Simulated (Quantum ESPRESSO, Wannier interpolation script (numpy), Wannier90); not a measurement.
# Berry curvature and Hall response of 2H CrF2 monolayer, part 2 of 2

How large a transverse current does the Berry curvature of 2H CrF2 monolayer drive, and how does it follow the filling?

Quantum ESPRESSO and Wannier90; PBE, plane waves, spinors with spin–orbit coupling; Wannier interpolation.

So far. Step 11 (Interpolation on dense meshes): On the meshes from coarse to fine the spin Hall component z:xy at 300 K reads 0.074, 0.074 and 0.074 (hbar/e) e²/h. The value is small. Step 11 (Interpolation on dense meshes): The flow of the hybrid Wannier centres of the lowest 20 bands gives Chern number -1; the Fermi energy cuts bands, so no quantised response follows.

## Step 11: Interpolation on dense meshes (continued)

T = 300 K, mesh [200, 200, 1]. Anomalous Hall conductivity, xy against shift of the Fermi energy, zero at the neutral filling:

| shift of the Fermi energy (eV) | anomalous Hall conductivity, xy (e²/h) |
| --- | --- |
| -1.50 | 0.008 |
| -1.40 | 0.004 |
| -1.35 | 0.001 |
| -1.25 | 0 |
| -1.20 | 0 |
| -1.10 | 0.001 |
| -1.00 | 0.006 |
| -0.95 | 0.007 |
| -0.85 | 0.007 |
| -0.75 | 0.006 |
| -0.70 | 0.009 |
| -0.60 | 0.149 |
| -0.55 | 0.28 |
| -0.45 | 0.215 |
| -0.35 | 0.097 |
| -0.30 | 0.002 |
| -0.20 | -0.496 |
| -0.10 | -0.431 |
| -0.05 | -0.243 |
| 0.00 | -0.16 |
| 0.05 | -0.112 |
| 0.10 | -0.078 |
| 0.20 | -0.045 |
| 0.30 | -0.027 |
| 0.35 | -0.02 |
| 0.45 | -0.006 |
| 0.55 | 0.002 |
| 0.60 | 0.001 |
| 0.70 | 0 |
| 0.75 | 0 |
| 0.85 | 0 |
| 0.95 | 0 |
| 1.00 | 0 |
| 1.10 | 0 |
| 1.20 | 0 |
| 1.25 | 0 |
| 1.35 | 0 |
| 1.40 | 0 |
| 1.50 | -0.009 |

T = 300 K, mesh [200, 200, 1]. Table of spin Hall conductivity, z:xy by shift of the Fermi energy, zero at the neutral filling:

| shift of the Fermi energy (eV) | spin Hall conductivity, z:xy ((hbar/e) e²/h) |
| --- | --- |
| -1.50 | -0.003 |
| -1.35 | 0 |
| -1.20 | 0.001 |
| -1.05 | -0.001 |
| -0.95 | -0.003 |
| -0.80 | -0.003 |
| -0.65 | -0.017 |
| -0.50 | -0.097 |
| -0.35 | -0.048 |
| -0.20 | 0.229 |
| -0.05 | 0.114 |
| 0.00 | 0.074 |
| 0.05 | 0.052 |
| 0.20 | 0.022 |
| 0.35 | 0.01 |
| 0.50 | -0.001 |
| 0.65 | 0 |
| 0.80 | 0 |
| 0.95 | 0 |
| 1.05 | 0 |
| 1.20 | 0 |
| 1.35 | 0 |
| 1.50 | -0.004 |

Sign(Ω) log10(1 + |Ω|/Å²), Ω along z of the filled states over k along [1.0, 0.0, 0.0] and k along [0.0, 1.0, 0.0].

Values, 12 rows by 16 columns, each cell a mean:
```
 0.029 -0.072 -0.170 -0.234 -0.250 -0.220 -0.145 -0.042  0.058  0.135  0.199  0.243  0.250  0.217  0.158  0.089
 0.162  0.090 -0.070 -0.225 -0.301 -0.302 -0.233 -0.083  0.091  0.166  0.197  0.223  0.026  0.068  0.201  0.186
 0.261  0.268  0.209 -0.006 -0.264 -0.365 -0.327 -0.126  0.165  0.270  0.270  0.254  0.137 -0.025  0.146  0.248
 0.278  0.336  0.388  0.386  0.194 -0.197 -0.339 -0.100  0.319  0.415  0.380  0.321  0.264  0.226  0.217  0.242
 0.209  0.286  0.381  0.492  0.604  0.071  0.019  0.024  0.165  0.492  0.503  0.384  0.288  0.210  0.165  0.171
 0.082  0.122  0.183  0.274  0.429  0.076 -0.013  0.001 -0.010  0.010  0.413  0.312  0.201  0.131  0.085  0.071
-0.046 -0.059 -0.095 -0.136 -0.164 -0.155 -0.023  0.009 -0.002  0.012 -0.002 -0.181 -0.174 -0.133 -0.090 -0.055
-0.145 -0.140 -0.177 -0.242 -0.311 -0.371 -0.345 -0.044 -0.012 -0.018 -0.029 -0.359 -0.367 -0.309 -0.240 -0.176
-0.165  0.029 -0.020 -0.191 -0.273 -0.314 -0.317 -0.113  0.372  0.456  0.498  0.034 -0.276 -0.317 -0.284 -0.239
-0.118  0.083  0.078  0.071 -0.135 -0.231 -0.221 -0.103  0.215  0.434  0.482  0.363  0.083 -0.156 -0.225 -0.223
-0.157  0.011  0.086  0.080  0.082 -0.171 -0.137 -0.060  0.120  0.285  0.363  0.361  0.275  0.107 -0.060 -0.132
-0.064 -0.132 -0.108 -0.062 -0.095 -0.172 -0.110 -0.034  0.068  0.176  0.257  0.292  0.272  0.203  0.098 -0.003
```
Columns: k along [1.0, 0.0, 0.0] from -0.5 to 0.5; rows upwards: k along [0.0, 1.0, 0.0] from -0.5 to 0.5.

## Step 12: Spin Hall conductivity by postw90

postw90 gives one component by its own formula, as a check of size and sign.

The input, w.win:

```
(the same file with)
berry = true
berry_task = shc
shc_method = qiao
berry_kmesh = 60 60 1
shc_alpha = 1
shc_beta = 2
shc_gamma = 3
kubo_adpt_smr = false
kubo_smr_fixed_en_width = 0.05
fermi_energy_min = -2.6686
fermi_energy_max = -0.6686
fermi_energy_step = 0.1
```

Started as:

```console
OMP_NUM_THREADS=1 mpirun -n 4 postw90.x w > shc.out
```

T = 0 K, mesh [60, 60, 1]. The spin Hall conductivity, z:xy by shift of the Fermi energy, zero at the Fermi energy typed for the model:

| shift of the Fermi energy (eV) | spin Hall conductivity, z:xy ((hbar/e) e²/h) |
| --- | --- |
| -1.000 | -0.006 |
| -0.900 | -0.002 |
| -0.800 | -0.001 |
| -0.700 | 0 |
| -0.600 | -0.093 |
| -0.500 | -0.024 |
| -0.400 | -0.063 |
| -0.300 | -0.022 |
| -0.200 | 0.337 |
| -0.100 | 0.12 |
| 0.000 | 0.061 |
| 0.100 | 0.031 |
| 0.200 | 0.022 |
| 0.300 | 0.012 |
| 0.400 | 0.006 |
| 0.500 | -0.001 |
| 0.600 | 0.001 |
| 0.700 | 0.001 |
| 0.800 | 0.001 |
| 0.900 | 0.001 |
| 1.000 | 0.001 |

The scan is centred on the Fermi energy typed for the model. At zero temperature and on this coarse mesh it is a rough check: at zero shift it gives 0.061 against 0.074 from the script's dense sum, whose Fermi energy is moved by -20 meV.

## Step 13: By hand

The log gives -39.9 S/cm for a cell 15.54 Å high. A sheet's conductance is that value times the height: -39.9 S/cm × 15.54×10⁻⁸ cm = -0.620×10⁻⁵ S. One quantum is e²/h = 3.874×10⁻⁵ S, so the sheet carries -0.160 e²/h, whatever the vacuum.

## Step 14: Outcome

| Item | Value |
| --- | --- |
| state | ferromagnetic |
| anomalous Hall conductivity at 300 K, σ_xy | -0.16 e²/h |
| anomalous Nernst conductivity at 300 K | -0.37 nA/K, in doubt |
| spin Hall conductivity z:xy (spin:current,field) at 300 K | 0.074 (hbar/e) e²/h |
| Wannier functions | 28, miss along the path 13 meV r.m.s. near the Fermi energy |
| index from the hybrid centres | Chern number -1 |

At 300 K the intrinsic Hall conductivity of the sheet is -0.16 e²/h. The spin Hall conductivity z:xy is 0.074 (hbar/e) e²/h. The flow of the hybrid Wannier centres of the lowest 20 bands gives Chern number -1; the Fermi energy cuts bands, so no quantised response follows. Semilocal functionals can invert narrow gaps falsely. In doubt: the Nernst value (not checked against a second model). A shift of the Fermi energy by ±0.1 eV moves the largest component between -0.431 and -0.078 e²/h, so doping, disorder or another functional can change it much. The curvature on the map reaches about 4.2 Å². In the results only the spin Hall component with the spin along the moments is given; where spin–orbit splittings are small, it also hangs on the damping of close pairs (0.02 eV here). Only the intrinsic part is computed; wherever there are carriers, scattering adds side-jump and skew parts of either sign. The typed magnetic state was kept; it was not shown to be the lowest, and a real sample may order otherwise. Without a Hubbard U, semilocal functionals describe the d shells of such compounds poorly.

[Logs and program files are shortened in this print: banners, set-up blocks, solver, clock and traceback lines can be left out without a mark of their own.]

[Logs are printed without paths, hosts, clocks, repeated set-up lines and the standing remarks that a program may print on its own settings, such as how far it seeks lower states.]

[Hosts, paths, dates, database ids (printed as entryN), source tags and the programs' standing remarks are cut or masked in the printed files.]

[Where a cell is said to come from a database of computed structures, the database is the Materials Project.]

[Lattice constants of own cells that a recipe calls measured were typed without a cited source.]

[This study's Quantum ESPRESSO runs used version 7.5.]
